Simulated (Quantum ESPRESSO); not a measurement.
# Band extrema and thermoelectric coefficients of Na3TeBr (invented, antiperovskite type)

Wanted: the gap, valleys, effective masses and constant-relaxation-time transport of Na3TeBr (invented, antiperovskite type).

Main program and level: Quantum ESPRESSO 7.5; DFT PBE, scalar-relativistic, plane waves, GBRV ultrasoft pseudopotentials.

Most raw output is cut from this account.

## 1. Set-up

The structure is cubic, space group Pm-3m (No. 221). The conventional cell has a = 6.460 Å, b = 6.460 Å, c = 6.460 Å, α = 90.00°, β = 90.00°, γ = 90.00°. Nearest to Br lie 12 Na at 4.57 Å. Nearest to Te lie 6 Na at 3.23 Å. Na has 2 Te at 3.23 Å nearest. Farther neighbours and most contacts between anions are not listed.

## 2. A first look on a coarse mesh

A coarse mesh with broad smearing shows cheaply whether there is a gap and how far the cell is from rest. The later settings follow from it.

Input file probe.in:

```
 &control
    calculation='scf',
    prefix='x',
    outdir='./tmp',
    pseudo_dir='./pseudo',
    tprnfor=.true.,
    tstress=.true.,
    verbosity='high',
 /
 &system
    ibrav=0,
    nat=5,
    ntyp=3,
    ecutwfc=45.0,
    ecutrho=270.0,
    occupations='smearing',
    smearing='gaussian',
    degauss=0.01,
 /
 &electrons
    conv_thr=1.0d-07,
    mixing_beta=0.7,
    electron_maxstep=100,
 /
ATOMIC_SPECIES
 Br     79.9040  Br.upf
 Te    127.6000  Te.upf
 Na     22.9898  Na.upf
CELL_PARAMETERS angstrom
     6.460000000    0.000000000    0.000000000
     0.000000000    6.460000000    0.000000000
     0.000000000    0.000000000    6.460000000
ATOMIC_POSITIONS crystal
 Br     0.000000000   0.000000000   0.000000000
 Te     0.500000000   0.500000000   0.500000000
 Na     0.500000000   0.500000000   0.000000000
 Na     0.500000000   0.000000000   0.500000000
 Na     0.000000000   0.500000000   0.500000000
K_POINTS automatic
 4 4 4 0 0 0
```

Command:

```sh
$ OMP_NUM_THREADS=1 mpirun -n 4 pw.x -nk 4 -in probe.in > probe.out
```

Wall time 16 s (4 MPI ranks of Arm Neoverse V2, shared host); peak memory 0.24 GiB; 65 s of CPU time.

Numbers from this step:

```yaml
free_energy: -4893.8725 eV
energy_per_atom: -978.7745 eV
volume_per_atom: 53.92 Å³
pressure: -2.073 GPa
gap_on_the_ground_state_mesh: 2.027 eV
```

The cell starts stretched (-2.1 GPa), and the mesh shows a gap of 2.03 eV.

## 3. Relaxation

Gaps and masses hang on the geometry, which is therefore relaxed at this level first.

relax.in, as its differences from probe.in of step 2:

```diff
@@ -1,3 +1,3 @@
  &control
-    calculation='scf',
+    calculation='vc-relax',
     prefix='x',
@@ -7,3 +7,5 @@
     tstress=.true.,
-    verbosity='high',
+    forc_conv_thr=2.0d-05,
+    etot_conv_thr=1.0d-07,
+    nstep=40,
  /
@@ -15,10 +17,14 @@
     ecutrho=270.0,
-    occupations='smearing',
-    smearing='gaussian',
-    degauss=0.01,
+    occupations='fixed',
+    nbnd=22,
  /
  &electrons
-    conv_thr=1.0d-07,
+    conv_thr=1.0d-11,
     mixing_beta=0.7,
     electron_maxstep=100,
+ /
+ &ions
+ /
+ &cell
+    press_conv_thr=0.1,
  /
```

Command:

```sh
$ OMP_NUM_THREADS=1 mpirun -n 4 pw.x -nk 4 -in relax.in > relax.out
```

Wall time 3.5 min (4 MPI ranks); peak memory 0.26 GiB; 14 min of CPU time.

The steps of the relaxation:

```
step  energy less that of the first step (eV)  largest force (eV/Å)  volume (Å³)
   1                                   0.0000                0.0000       269.59
   2                                  -0.0365                0.0000       266.75
   3                                  -0.0898                0.0000       262.53
   4                                  -0.1665                0.0000       256.28
   5                                  -0.2729                0.0000       247.10
   6                                  -0.4102                0.0000       233.74
   7                                  -0.5532                0.0000       214.61
   8                                  -0.5940                0.0000       193.71
   9                                  -0.5988                0.0000       199.13
  10                                  -0.5989                0.0000       198.54
  11                                  -0.5989                0.0000       198.51
  12                                  -0.5933                0.0000       198.51
```

```
conventional cell, symmetrised  before  after   change
                         a (Å)   6.460  5.834   -9.7 %
                         b (Å)   6.460  5.834   -9.7 %
                         c (Å)   6.460  5.834   -9.7 %
              volume (Å³/atom)   53.92  39.70  -26.4 %
```

Final coordinates:

```xyz
5
Lattice="5.8335 0.0000 0.0000 0.0000 5.8335 0.0000 0.0000 0.0000 5.8335" Properties=species:S:1:pos:R:3 pbc="T T T"
Br    0.0000    0.0000    0.0000
Te    2.9168    2.9168    2.9168
Na    2.9168    2.9168    0.0000
Na    2.9168    0.0000    2.9168
Na    0.0000    2.9168    2.9168
```

This step gave:

```
free energy                  : -4894.4659 eV
energy per atom              : -978.8932 eV
volume per atom              : 39.70 Å³
pressure                     : -0.02500 GPa
gap on the ground-state mesh : 2.408 eV
```

The cell shrank by 26.4 % in volume.

## 4. Ground state

The self-consistent density of the unstrained cell, on which its band runs build.

Input file scf.in:

```
 &control
    calculation='scf',
    prefix='x',
    outdir='./tmp',
    pseudo_dir='./pseudo',
    tprnfor=.true.,
    tstress=.true.,
 /
 &system
    ibrav=0,
    nat=5,
    ntyp=3,
    ecutwfc=45.0,
    ecutrho=270.0,
    occupations='fixed',
    nbnd=22,
 /
 &electrons
    conv_thr=1.0d-12,
    mixing_beta=0.7,
    electron_maxstep=100,
 /
ATOMIC_SPECIES
 Br     79.9040  Br.upf
 Te    127.6000  Te.upf
 Na     22.9898  Na.upf
CELL_PARAMETERS angstrom
     5.833507903    0.000000000    0.000000000
     0.000000000    5.833507903    0.000000000
     0.000000000    0.000000000    5.833507903
ATOMIC_POSITIONS crystal
 Br     0.000000000   0.000000000   0.000000000
 Te     0.500000000   0.500000000   0.500000000
 Na     0.500000000   0.500000000   0.000000000
 Na     0.500000000   0.000000000   0.500000000
 Na     0.000000000   0.500000000   0.500000000
K_POINTS automatic
 4 4 4 0 0 0
```

Command:

```sh
$ OMP_NUM_THREADS=1 mpirun -n 4 pw.x -nk 4 -in scf.in > scf.out
```

Wall time 17 s (4 MPI ranks); peak memory 0.19 GiB.

At this level the gap is 2.41 eV on the k-mesh of the self-consistent run, which can miss the band edges.

## 5. Bands over the whole zone

Transport needs the bands over the whole zone. They are solved at fixed density on 8×8×8 points, with empty bands.

nscf.in, as its differences from scf.in of step 4:

```diff
@@ -1,3 +1,4 @@
  &control
-    calculation='scf',
+  verbosity = 'high'
+    calculation='nscf',
     prefix='x',
@@ -5,6 +6,5 @@
     pseudo_dir='./pseudo',
-    tprnfor=.true.,
-    tstress=.true.,
  /
  &system
+  nbnd = 31
     ibrav=0,
@@ -15,5 +15,6 @@
     occupations='fixed',
-    nbnd=22,
  /
  &electrons
+  diago_full_acc = .true.
+  diago_thr_init = 1.0d-9
     conv_thr=1.0d-12,
@@ -37,2 +38,2 @@
 K_POINTS automatic
- 4 4 4 0 0 0
+ 8 8 8 0 0 0
```

Command:

```sh
$ OMP_NUM_THREADS=1 mpirun -n 4 pw.x -nk 4 -in nscf.in > nscf.out
```

It took 17 s on 4 MPI ranks; peak memory 0.14 GiB.

This step gave:

| Property | Result |
| --- | --- |
| gap on the band mesh | 2.408 eV |

## 6. Bands along a path

Eigenvalues along a path through the zone show the dispersion between the points of the mesh.

A path through the symmetry points, for the eye.

bands.in, as its differences from nscf.in of step 5:

```diff
@@ -2,3 +2,3 @@
   verbosity = 'high'
-    calculation='nscf',
+    calculation='bands',
     prefix='x',
@@ -37,3 +37,12 @@
  Na     0.000000000   0.500000000   0.500000000
-K_POINTS automatic
- 8 8 8 0 0 0
+K_POINTS crystal
+ 50
+   0.000000000  0.000000000  0.000000000 1
+   0.000000000  0.062500000  0.000000000 1
+   0.000000000  0.125000000  0.000000000 1
+   0.000000000  0.187500000  0.000000000 1
+   0.000000000  0.250000000  0.000000000 1
+   0.000000000  0.312500000  0.000000000 1
+   0.000000000  0.375000000  0.000000000 1
+   0.000000000  0.437500000  0.000000000 1
+      [... 42 more points cut here ...]
```

Command:

```sh
$ OMP_NUM_THREADS=1 mpirun -n 4 pw.x -nk 4 -in bands.in > bands.out
```

Run time: 25 s. Hardware: 4 MPI ranks; peak memory 0.14 GiB; 1.7 min of CPU time.

Electronic bands along the path, in eV, zero at the Fermi or highest occupied level of the dense run; v1 is the highest filled band, c1 the lowest empty one:

```
    point     v4     v3     v2     v1    c1    c2    c3    c4
        Γ  -0.73   0.00   0.00   0.00  2.41  4.47  4.47  7.06
  halfway  -0.64  -0.40  -0.08  -0.08  3.09  4.73  4.89  6.50
        X  -0.52  -0.52  -0.21  -0.21  4.08  4.67  5.30  5.90
  halfway  -0.51  -0.29  -0.19  -0.17  4.25  4.25  5.68  5.78
        M  -0.49  -0.16  -0.14  -0.14  3.87  4.27  5.74  5.74
  halfway  -0.58  -0.46  -0.13  -0.08  3.51  4.79  5.31  5.87
        Γ  -0.73   0.00   0.00   0.00  2.41  4.47  4.47  7.06
  halfway  -0.86  -0.26  -0.21  -0.21  3.96  5.29  5.29  5.32
        R  -0.70  -0.70  -0.70  -0.70  5.02  5.02  5.02  6.43
  halfway  -0.61  -0.47  -0.26  -0.15  4.41  4.80  5.17  5.56
        X  -0.52  -0.52  -0.21  -0.21  4.08  4.67  5.30  5.90
jump to R  -0.70  -0.70  -0.70  -0.70  5.02  5.02  5.02  6.43
  halfway  -0.60  -0.46  -0.31  -0.31  4.35  5.11  5.25  5.25
        M  -0.49  -0.16  -0.14  -0.14  3.87  4.27  5.74  5.74
```

The path shows a direct gap of 2.41 eV (valence top at Γ, conduction bottom at Γ).

## 7. Effective masses

The curvature is taken from levels at small steps around each extremum, in 13 directions and at two step lengths.

Edit bands.in of step 6 so:

```diff
@@ -38,11 +38,11 @@
 K_POINTS crystal
- 50
+ 106
    0.000000000  0.000000000  0.000000000 1
-   0.000000000  0.062500000  0.000000000 1
-   0.000000000  0.125000000  0.000000000 1
-   0.000000000  0.187500000  0.000000000 1
-   0.000000000  0.250000000  0.000000000 1
-   0.000000000  0.312500000  0.000000000 1
-   0.000000000  0.375000000  0.000000000 1
-   0.000000000  0.437500000  0.000000000 1
-      [... 42 more points cut here ...]
+   0.007427453  0.000000000  0.000000000 1
+   0.000000000  0.007427453  0.000000000 1
+   0.000000000  0.000000000  0.007427453 1
+   0.005252002  0.005252002  0.000000000 1
+   0.005252002 -0.005252002  0.000000000 1
+   0.005252002  0.000000000  0.005252002 1
+   0.005252002  0.000000000 -0.005252002 1
+      [... 98 more points cut here ...]
```

Wall time 64 s (4 MPI ranks); peak memory 0.14 GiB; 4.3 min of CPU time.

This step gave:

| Property | Result |
| --- | --- |
| gap | 2.408 eV |
| least direct gap at the extrema | 2.408 eV |

Principal masses from central differences at 0.008 and 0.03 1/Å; none where several bands meet, where no mass tensor could be fitted or where the gap at the point is too small for a parabola; 0.04 and 0.08 1/Å away from Γ, extrapolated to zero step, since the plane-wave count jumps with k. Band extrema:

```
      band  point  k1  k2  k3  valleys in the zone  degeneracy  E - E_VBM (eV)  direct gap there (eV)  m1 (m_e)  m2 (m_e)  m3 (m_e)  DOS mass of one valley (m_e)  conductivity mass (m_e)  non-parabolicity (1/eV)
conduction      Γ   0   0   0                    1           1           2.408                  2.408     0.318     0.318     0.318                         0.318                    0.318                        -
   valence      Γ   0   0   0                    1           3               0                  2.408         -         -         -                             -                        -                        -
```

Cartesian directions of the cell. Directional masses, by row:

```
      band  point  branch from the edge  offset from the edge (eV)  m along 100 (m_e)  m along 010 (m_e)  m along 001 (m_e)  m along 110 (m_e)  m along 101 (m_e)  m along 011 (m_e)  m along 111 (m_e)
conduction      Γ                     1                          0              0.318              0.318              0.318              0.318              0.318              0.318              0.318
   valence      Γ                     1                          0               3.06               3.06               3.06               4.12               4.12               4.12               3.68
   valence      Γ                     2                          0               3.06               3.06               3.06               3.06               3.06               3.06               3.68
   valence      Γ                     3                          0              0.468              0.468              0.468               0.45               0.45               0.45              0.445
```

Band alignment, in eV, zero at the valence-band maximum:

```
              energy (eV)
conduction Γ         2.41
   valence Γ         0.00
   valence Γ         0.00
   valence Γ         0.00
```

The refined gap is 2.408 eV, within a few meV of the value on the ground-state mesh. The valence top is threefold here, which spin–orbit coupling would split.

[end of part 1 of 2]

[Launcher and loader lines and one remark on files are left out of these logs.]

[Logs are printed without paths, hosts, clocks, repeated set-up lines and the standing remarks that a program may print on its own settings, such as how far it seeks lower states.]

[Hosts, paths, dates, database ids (printed as entryN), source tags and the programs' standing remarks are cut or masked in the printed files.]
